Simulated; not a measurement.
**PtSe2/PtSe2 (1T bilayer): band gap by G0W0 on PBE**

Wanted: the gap of PtSe2/PtSe2 (1T bilayer) with a many-body correction, and the time that it takes.

Main program and level: unnamed code; PBE, then G0W0 on it, plane waves, PAW.

## 1. Starting point

The cell holds 6 atoms: 2 Pt and 4 Se. Its edges and angles: a = 3.710 Å, b = 3.710 Å, c = 40.900 Å, α = 90.0°, β = 90.0°, γ = 120.0°. Regions: layer 1 (PtSe2), 3 atoms (1 Pt and 2 Se); layer 2 (PtSe2), 3 atoms (1 Pt and 2 Se). Vacuum lies along c.

As a file:

```cif
data_structure
_symmetry_space_group_name_H-M 'P 1'
_symmetry_Int_Tables_number 1
_cell_length_a 3.7100
_cell_length_b 3.7100
_cell_length_c 40.9000
_cell_angle_alpha 90.000
_cell_angle_beta 90.000
_cell_angle_gamma 120.000
_cell_volume 487.52
loop_
_atom_site_label
_atom_site_type_symbol
_atom_site_fract_x
_atom_site_fract_y
_atom_site_fract_z
_atom_site_occupancy
Pt1 Pt 0.00000 0.00000 0.42439 1
Se2 Se 0.33333 0.66667 0.45663 1
Se3 Se 0.66667 0.33333 0.39205 1
Pt4 Pt 0.66667 0.33333 0.57561 1
Se5 Se 0.00000 0.00000 0.60795 1
Se6 Se 0.33333 0.66667 0.54337 1
```

The structure was relaxed with PBE-D3(BJ). The runs that relaxed it are not among those shown. Spin-orbit coupling is left out unless a step names it. The default PAW set here is soft_2. Its files were made with PBE. The Coulomb interaction is cut off across the vacuum.

## 2. The PBE band structure

Levels along a band path and on the mesh show where this functional puts the band edges.

This step: DFT, PBE, plane waves, PAW.

input.yaml

```yaml
crystal:
  lattice:
    - [3.7099653742, 0.0, 0.0]
    - [-1.8549826871, 3.2129242612, 0.0]
    - [0.0, 0.0, 40.9]
  atoms:
    - { symbol: Pt, position: [0.0, 0.0, 0.4243874778] }
    - { symbol: Se, position: [0.3333333333, 0.6666666667, 0.4566293747] }
    - { symbol: Se, position: [0.6666666667, 0.3333333333, 0.3920469516] }
    - { symbol: Pt, position: [0.6666666667, 0.3333333333, 0.5756125222] }
    - { symbol: Se, position: [0.0, 0.0, 0.6079530484] }
    - { symbol: Se, position: [0.3333333333, 0.6666666667, 0.5433706253] }
  periodic: [true, true, false]
kpoints:
  mp_grid: { grid: [6, 6, 1] }
  band_path:
    path:
      - [0, 0, 0]
      - [0.5, 0, 0]
      - [0.3333333333333, 0.3333333333333, 0]
      - [0, 0, 0]
    npoints: 10
hamiltonian:
  xc: pbe
scf:
  occupations: { method: fermi_dirac, width: 0.02 }
  n_extra_bands: 6
output:
  eigenvalues: true
  write_density: true
  write_potential: true
  elf: true
  volumetric_format: npy
```

Command:

```
dft run input.yaml --threads 8 --pin off --max-ram 17510MiB --backend cpu --events-out ev --progress --plain --runs-dir out
```

Numbers of over 12 decimals in the logs are rounded to 6 here.

Output:

```text
scf.n_extra_bands = 6 over 50 filled bands (N_el = 100.0): the run solves 56 bands
Engine: dft, aarch64-unknown-linux-gnu
Pseudopotentials: kind: paw
Pseudopotential: Pt, paw, valence charge 18, recommended cutoff 420 eV (normal), Pt.paw
Pseudopotential: Se, paw, valence charge 16, recommended cutoff 420 eV (normal), Se.paw
Functional definition: PBE
  parameter kappa = 0.804
  parameter beta = 0.066725
  exchange = pbe_x(kappa = kappa, mu = beta*pi^2/3)
  correlation = pbe_c(beta = beta)
Crystal: 6 atoms, lattice volume = 487.521 Å³
Basis set: ecut = 420 eV, 9557 PW (Γ)
Bands: 56, of which v1, the nominal top of the filled ones, is band 50 counted from 1 (49 counted from 0)
Symmetry: 12 space group operations
Space group: P-3m1 (ITA 164), of the structure as read, at distance tolerance 7.9e-5 Å
k-points: 7 of 36
Non-local potential: Pt, projectors of the file, l = 0: 3, l = 1: 2, l = 2: 2, l = 3: 1
Non-local potential: Se, projectors of the file, l = 0: 2, l = 1: 2, l = 2: 3, l = 3: 1
PAW form: soft (Blöchl's): semilocal exchange-correlation on the pseudo side does not see the compensation charge
PAW one-centre angular grid: Pt, 590 points (default); XC on 64 Gauss nodes
PAW one-centre angular grid: Se, 590 points (default); XC on 64 Gauss nodes
Initial density: superposition of atomic densities (neutral atoms: chi_scale 0, normalization atom), corrected by the library's trained network
Initial wavefunctions: pseudopotential atomic-orbital guess
Functional: x = pbe(κ = 0.804, μ = 0.219515), c = pbe(β = 0.066725)
SCF iter   1: F=—  HF=-46924.672219 eV  |F-HF|=—  |Δ(HF+E_count)|=         —  Δρ=1.59e-3  dr2=4.21e-2  ethr=1.77e-3  ⟨swp⟩=12.3  Hψ=2062  notcnv=0
preconditioner: auto → Resta (q_TF=auto, 2.095 Å⁻¹)  ε∞=3.0  [insulator: Δε(μ)=1.205 eV  Ē_g=7.962 eV  σ=0.020 eV  W_gap=1.00  n_scr=80 (ndim 8)  ℏωp=11.2 eV  f_vac=0.709  D(μ)=0.00/eV (n_scr^D=0)  ε∞_Penn≈3.0  vacuum switching on, ρ_ref=4.6e-3 e/Å³]
SCF iter   2: F=—  HF=-46924.662746 eV  |F-HF|=—  |Δ(HF+E_count)|=   9.47e-3  Δρ=1.48e-3  dr2=7.15e-2  ethr=4.21e-5  ⟨swp⟩=4.0  Hψ=1013  notcnv=0  defer=14
SCF iter   3: F=—  HF=-46924.657463 eV  |F-HF|=—  |Δ(HF+E_count)|=   5.28e-3  Δρ=5.15e-4  dr2=3.87e-3  ethr=4.21e-5  ⟨swp⟩=2.7  Hψ=515  notcnv=0  defer=14
SCF iter   4: F=—  HF=-46924.657775 eV  |F-HF|=—  |Δ(HF+E_count)|=   3.12e-4  Δρ=4.16e-4  dr2=1.32e-3  ethr=3.87e-6  ⟨swp⟩=3.0  Hψ=660  notcnv=0  defer=14
SCF iter   5: F=—  HF=-46924.657654 eV  |F-HF|=—  |Δ(HF+E_count)|=   1.21e-4  Δρ=7.48e-5  dr2=2.77e-5  ethr=1.32e-6  ⟨swp⟩=3.0  Hψ=572  notcnv=0  defer=14
SCF iter   6: F=—  HF=-46924.657926 eV  |F-HF|=—  |Δ(HF+E_count)|=   2.72e-4  Δρ=3.03e-5  dr2=5.34e-6  ethr=2.77e-8  ⟨swp⟩=3.0  Hψ=849  notcnv=0  defer=14
SCF iter   7: F=—  HF=-46924.657934 eV  |F-HF|=—  |Δ(HF+E_count)|=   7.78e-6  Δρ=9.74e-6  dr2=8.39e-7  ethr=5.34e-9  ⟨swp⟩=3.0  Hψ=686  notcnv=0  defer=14
SCF iter   8: F=-46924.657935 eV  HF=-46924.657935 eV  |F-HF|=1.37e-7  |Δ(HF+E_count)|=   1.08e-6  Δρ=3.26e-6  dr2=4.31e-8  ethr=1.00e-10  ⟨swp⟩=12.6  Hψ=1755  notcnv=0
SCF 1 converged in 8 iterations: F = -46924.657935 eV  dr2 = 4.31e-8
  greatest PAW one-centre occupation: 1.000 electrons in one spin orbital (limit 2), on the Pt atom at site 3 (counted from 0), in its partial waves of l = 0
NSCF: frozen V_eff on 31 k-points
WARN: The output density's exchange-correlation potential varies sharply where the density is thin. Do not read a vacuum level from v_tot or v_xc, or from such a field of the output density. On a cell that repeats whose density bears no net charge and no dipole along the vacuum's axis use v_es (v_loc + v_h of the components); under efield.dipole_correction with no amplitude use v_es + v_field, which holds any externa [...]
SCF converged after 8 iterations
Free energy (F): -46924.657935 eV
Harris-Foulkes:  -46924.657935 eV  (|F-HF|=1.37e-7)
Internal energy: -46924.657935 eV  (E = F + TS)
E sigma→0 (E₀):  -46924.657935 eV
Fermi energy:    -4.734807 eV
--- Per-component energies (eV) ---
  E_band       = -3695.743613
  E_kinetic    = 1747.304597
  E_local      = -504120.400277  (includes V_loc(G=0)·N_el)
  E_nonlocal   = -1981.854395
  E_hartree    = 250681.393921
  E_xc         = -939.956895
  E_vxc        = -997.764343  (∫ρ·V_xc dr)
  E_paw        = -26555.343682  (= ΣΔE_a)
  E_vpaw       = 294.175700  (= ΣTr[D̂ρ^β])
  E_aug_tail   = -0.001967  (compensation charges beyond the density's cutoff)
  E_ewald      = 234244.200763
  E_smearing   = -0.000000  (= −TS)
  E_closure    = -0.000000  (closes the sum)
  Σ components = -46924.657935   (vs F -46924.657935, Δ=0.00e0)
--- Band table (eV; the first three rows and the last of 7) ---
  k-point 0: bands = [... 46 lower, -5.7248, -5.7248, -5.6526, -5.6526, -2.7693, -2.7693, -2.6558, -2.6558, ... 2 higher]
  k-point 1: bands = [... 46 lower, -5.8771, -5.7883, -5.7209, -5.3333, -4.1333, -3.9048, -3.0917, -2.9753, ... 2 higher]
  k-point 2: bands = [... 46 lower, -6.5460, -6.4921, -6.4707, -6.0700, -4.0864, -3.5731, -3.1548, -3.0170, ... 2 higher]
  k-point 6: bands = [... 46 lower, -6.8711, -6.6570, -6.6570, -6.4404, -4.0784, -3.9093, -3.9093, -3.6641, ... 2 higher]
```

The job ended after 4.1 s (8 threads of Arm Neoverse V2, shared host; peak memory 1.5 GiB).

This step gave:

| Item | Value |
| --- | --- |
| filled bands | 50 |
| gap | 0.8392 eV |
| valence top at | k = (0.100, 0.100, 0.000) |
| conduction bottom at | k = (0.250, 0.000, 0.000) |
| least direct gap | 1.024 eV |
| cell height | 40.9 Å |
| thickness between outer atoms | 8.831 Å |
| ionisation potential (top face) | 5.305 eV |
| electron affinity (top face) | 4.465 eV |

Over mesh and path the gap is 0.839 eV, from k = (0.100, 0.100, 0.000) to k = (0.250, 0.000, 0.000). The least direct gap found is 1.024 eV, at k = (0.200, 0.000, 0.000). On the 6×6×1 mesh alone the same run gives 1.200 eV, so that mesh misses an edge of PBE: 1.200 − 0.839 = +0.361 eV. The program's warnings for this run: xc potential rough in thin density.

Electronic bands along the path, in eV, zero at the top of the highest nominally filled band:

```
  point  band 47  band 48  band 49  band 50  band 51  band 52  band 53  band 54
      Γ    -0.42    -0.42    -0.35    -0.35     2.54     2.54     2.65     2.65
halfway    -0.80    -0.76    -0.70    -0.34     0.84     1.32     2.12     2.24
      M    -2.21    -2.15    -2.01    -1.61     1.89     2.23     2.25     2.40
halfway    -1.81    -1.49    -1.41    -1.23     1.43     1.63     1.77     2.04
      K    -1.57    -1.35    -1.35    -1.14     1.23     1.40     1.40     1.64
halfway    -1.21    -0.97    -0.59    -0.21     1.23     1.34     1.48     1.74
      Γ    -0.42    -0.42    -0.35    -0.35     2.54     2.54     2.65     2.65
```

Electrostatic potential energy in the ca plane at fractional y = 0.000, with atoms of Pt and Se within 0.2 Å of it. With pseudopotentials it is smooth inside the atoms' cores, unlike the true potential.

Ten even steps from '0' (-43 eV) to '9' (0 eV), each cell a mean:
```
99999999999999999999971000179999999999999864
99999999999999999999984101589999999999999975
99999999999999999999988656889999999999998888
99999999999999999998888888888899999988888788
99999999999999999998778999877899999987777778
99999999999999999998888999888899999988787778
99999999999999999999888878888999999998888888
99999999999999999999986323689999999999999886
99999999999999999999972000389999999999999974
99999999999999999999970000079999999999999864
```
Columns run along c (16.0 Å, from fractional 0.21 to 0.60 of the cell; values clipped at the 3rd and 97th percentile), rows up along a (3.7 Å). Atoms in or near the plane, at fractional coordinates: Pt at (0.42, 0.00).

ELF in the ca plane at fractional y = 0.000, with atoms of Pt and Se within 0.2 Å of it. It is the smooth field of the valence electrons, not physical close to the nuclei.

Ten even steps from '0' (0.00) to '9' (0.71), each cell a mean:
```
00000000000000000001347999742100000000001489
00000000000000000012334686433210000111111379
00000000000000001245654444456541001455543357
00000000000000013678876333678873003788864334
00000000000000125799986323689985005899974443
00000000000000024789886323688984004899974443
00000000000000012467775333577752002577753346
00000000000000000123444565444321001233322369
00000000000000000001345898543100000000011489
00000000000000000001358999853100000000001488
```
Columns run along c (16.0 Å, from fractional 0.21 to 0.60 of the cell), rows up along a (3.7 Å). Atoms in or near the plane, at fractional coordinates: Pt at (0.42, 0.00).

## 3. G0W0 on the 6×6×1 mesh

G0W0 replaces the xc potential by a self-energy built once from the orbitals of the start. Levels are corrected in the window of bands that the input names, at points of the mesh.

This step: G0W0 on PBE, plane waves, PAW.

input.yaml, the sections that differ from step 2:

```yaml
kpoints:
  mp_grid: { grid: [6, 6, 1] }
scf:
  occupations: { method: fixed }
  convergence: { dr2_threshold: 1.0e-10 }
gw:
  n_empty_bands: 719
  ecut_chi: 75.0
  qp_bands: [v2, c2]
  qp_kpoints: band_edges
  screening: { model: contour_deformation }
# crystal, hamiltonian: as in step 2
# output: removed
```

Output:

```text
[...]
Crystal: 6 atoms, lattice volume = 487.521 Å³
Basis set: ecut = 420 eV, 9557 PW (Γ)
Bands: 60, of which v1, the nominal top of the filled ones, is band 50 counted from 1 (49 counted from 0)
Symmetry: 12 space group operations
[...]
k-points: 7 of 36
[...]
SCF iter   1: F=—  HF=-46924.672987 eV  |F-HF|=—  |Δ(HF+E_count)|=         —  Δρ=1.57e-3  dr2=4.37e-2  ethr=1.77e-3  ⟨swp⟩=6.7  Hψ=1612  notcnv=0  defer=51
[...]
SCF iter  11: F=-46924.657935 eV  HF=-46924.657935 eV  |F-HF|=1.46e-10  |Δ(HF+E_count)|=  3.64e-10  Δρ=5.60e-8  dr2=4.82e-11  ethr=1.00e-12  ⟨swp⟩=22.0  Hψ=2499  notcnv=0
SCF 1 converged in 11 iterations: F = -46924.657935 eV  dr2 = 4.82e-11
[...]
NSCF: frozen V_eff on 7 k-points
WARN: eigensolver did not converge (k=1): 2 band(s) unlocked after 6 eigensolves, warm-restarted (20 sweeps on the last) at ethr=1.87e-11 eV (storage-precision floor; scheduled 1.00e-12 eV) (lowest unlocked band 772, counted from 0; max residual 2.21e-3 eV among the unlocked bands, 2.21e-3 eV over every band; other slots of this pass that fall short are told together in one closing line; warning suppressed until the next SCF loop or pass starts)
G₀W₀ screening: q 1/7
[... further progress lines ...]
SCF converged after 11 iterations
Free energy (F): -46924.657935 eV
[...]
Internal energy: -46924.657935 eV  (E = F + TS)
E sigma→0 (E₀):  -46924.657935 eV
Fermi energy:    -5.333358 eV
[...]
--- Band table (eV; the first three rows and the last of 7) ---
  k-point 0: bands = [... 46 lower, -5.7249, -5.7249, -5.6527, -5.6527, -2.7694, -2.7694, -2.6558, -2.6558, ... 6 higher]
  k-point 1: bands = [... 46 lower, -5.8771, -5.7883, -5.7210, -5.3334, -4.1333, -3.9049, -3.0918, -2.9753, ... 6 higher]
  k-point 2: bands = [... 46 lower, -6.5461, -6.4922, -6.4707, -6.0700, -4.0865, -3.5732, -3.1549, -3.0170, ... 6 higher]
  k-point 6: bands = [... 46 lower, -6.8712, -6.6570, -6.6570, -6.4405, -4.0785, -3.9094, -3.9094, -3.6642, ... 6 higher]
  ° read free of the cell's end (the report's vacuum.weakly_bound_levels)
--- G₀W₀: contour deformation, 7 samples at zero and on the imaginary axis and 1 off it, 36 q-points, 719 empty bands' worth ---
  eigenvalues of the whole cell's RPA ε∞ on this k-mesh (on a slab, of 1 + 4πα/V) = 1.2457, 5.9117, 5.9117; static W/v taken at q = 0 is 0.338014
  band pass: the eigensolver left bands unlocked in 1 slot; of largest residual, k=1: 1 band unlocked, the lowest band 773 (counted from 1), max residual 1.01e-4 eV over all its bands; `*` marks the rows of those k-points, and any row can be off: every row's sums read bands of every k-point
  gw.qp_kpoints: band_edges: 6 of 7 stored k-points solved, in 1 pass; an edge of the gap read off the rows below is read off those points alone
    valence top: of the k-points left out ik 3 came nearest to being solved in a further pass, in band 50 (counted from 1, as in the quasiparticle table): it holds the edge there only if its correction is more favourable than any solved in that band by at least 1.578 eV; those differ by 0.029 eV
    conduction bottom: of the k-points left out ik 3 came nearest to being solved in a further pass, in band 51 (counted from 1, as in the quasiparticle table): it holds the edge there only if its correction is more favourable than any solved in that band by at least 0.718 eV; those differ by 0.072 eV
    ik  band        ε_KS         Σx   Σc(E_QP)       V_xc       Z   E_QP_lin       E_QP  E_QP is
     0    49     -5.6527   -17.6883     1.3067   -16.1248  0.7149    -5.9122    -5.9096  root
     0    50     -5.6527   -17.6883     1.3067   -16.1248  0.7149    -5.9122    -5.9096  root
     0    51     -2.7694   -16.9136    -3.0358   -20.4131  0.6847    -2.2909    -2.3057  root
     0    52     -2.7694   -16.9136    -3.0358   -20.4131  0.6847    -2.2909    -2.3057  root
     1    49     -5.7210   -19.4807     1.7257   -17.4972  0.7146    -5.9815    -5.9789  root *
     1    50     -5.3334   -18.7122     1.4762   -16.9950  0.7145    -5.5764    -5.5743  root *
     1    51     -4.1333   -16.0996    -2.4917   -18.9831  0.7242    -3.7359    -3.7416  root *
     1    52     -3.9049   -16.2136    -2.6673   -19.3091  0.7185    -3.4687    -3.4768  root *
     2    49     -6.4707   -20.7724     2.5097   -17.9651  0.6887    -6.7722    -6.7682  root
     2    50     -6.0700   -20.7081     2.2089   -18.2377  0.7024    -6.3347    -6.3315  root
     2    51     -4.0865   -16.5150    -2.6306   -19.5560  0.7195    -3.6696    -3.6761  root
     2    52     -3.5732   -16.4287    -2.8465   -19.7041  0.7039    -3.1338    -3.1443  root
     4    49     -5.8968   -20.1769     2.1234   -17.7643  0.7056    -6.1899    -6.1860  root
     4    50     -5.5122   -19.6209     1.7140   -17.6635  0.7137    -5.7577    -5.7556  root
     4    51     -4.0703   -15.5929    -2.7319   -18.7190  0.7210    -3.6701    -3.6761  root
     4    52     -3.9676   -15.3631    -2.7926   -18.5645  0.7178    -3.5519    -3.5589  root
     5    49     -6.4046   -22.6201     2.8206   -19.5172  0.6949    -6.6911    -6.6870  root
     5    50     -6.2106   -22.3242     2.5778   -19.4874  0.7018    -6.4729    -6.4696  root
     5    51     -4.0069   -15.8125    -2.7436   -18.9590  0.7174    -3.5974    -3.6040  root
     5    52     -3.8558   -15.8166    -2.8523   -19.0876  0.7122    -3.4292    -3.4371  root
     6    49     -6.6570   -25.2108     3.4968   -21.4471  0.6866    -6.9277    -6.9240  root
     6    50     -6.4405   -24.9028     3.1973   -21.4733  0.6949    -6.6752    -6.6727  root
     6    51     -4.0785   -16.3355    -2.8852   -19.6678  0.7154    -3.6231    -3.6314  root
     6    52     -3.9094   -15.7806    -2.9758   -19.1830  0.7123    -3.4748    -3.4829  root
```

Wall time 6.1 min (8 threads); peak memory 11 GiB.

This step gave:

```
bands summed                                    : 769
plane waves in the screening matrix             : 747
q-points in the mesh                            : 36
G0W0 gap over the corrected points              : 1.833 eV
k of the valence top                            : 0, 0.1667, 0
k of the conduction bottom                      : 0, 0.1667, 0
starting gap on the mesh                        : 1.200 eV
Z at the valence top                            : 0.7145
Z at the conduction bottom                      : 0.7242
least direct G0W0 gap over the corrected points : 1.833 eV
```

Over 6 of 7 irreducible mesh points the G0W0 gap is 1.833 eV, direct, at k = (0.000, 0.167, 0.000). The PBE gap of this run on the mesh is 1.200 eV. The two states that bound the G0W0 gap lie that far apart at the start, so the correction of the gap is 1.833 − 1.200 = +0.633 eV. The program's warnings for this run: eigensolver not converged.

Labels follow the order of the start: v1 is the top filled band, c1 the lowest empty one; levels that stay degenerate share a row, the window can cut a multiplet, doubted levels are not marked in this list, bands outside the window were not corrected, and the list may be a part of the corrected levels. Levels before and after the correction, in eV, zero at the valence-band top of each column:

```
           conduction bottom  valence top
Kohn-Sham               1.20         0.00
     G0W0               1.83         0.00
```

```
                    level  occupation  energy (eV)
Kohn-Sham  (0 0.167 0) v2           2       -0.388
Kohn-Sham  (0 0.167 0) v1           2        0.000
Kohn-Sham  (0 0.167 0) c1           0        1.200
Kohn-Sham  (0 0.167 0) c2           0        1.428
     G0W0  (0 0.167 0) v2           2       -0.405
     G0W0  (0 0.167 0) v1           2        0.000
     G0W0  (0 0.167 0) c1           0        1.833
     G0W0  (0 0.167 0) c2           0        2.098
```

The parts of the quasiparticle energy for the two states that bound the G0W0 gap, in eV on the run's own scale (QP = start + Σx + Σc − Vxc, with Σc at the quasiparticle energy):

```
             edge                      k  band   start       Σx      Σc      Vxc      Z      QP
      valence top  (0.000, 0.167, 0.000)    50  −5.333  −18.712   1.476  −16.995  0.715  −5.574
conduction bottom  (0.000, 0.167, 0.000)    51  −4.133  −16.100  −2.492  −18.983  0.724  −3.742
```

(Part 1 of 2 ends here.)

[Paths, hosts, dates, memory and timing lines, banners, echoed tables and standing remarks are left out of the program output.]

[Logs are printed without paths, hosts, clocks, repeated set-up lines and the standing remarks that a program may print on its own settings, such as how far it seeks lower states.]

[Runs of the session that timed out or met a known fault of the program may be left out.]

[Cells called generated may have been cut or substituted from an entry of the Crystallography Open Database or the Materials Project.]

[Hosts, paths, dates, database ids (printed as entryN), source tags and the programs' standing remarks are cut or masked in the printed files.]
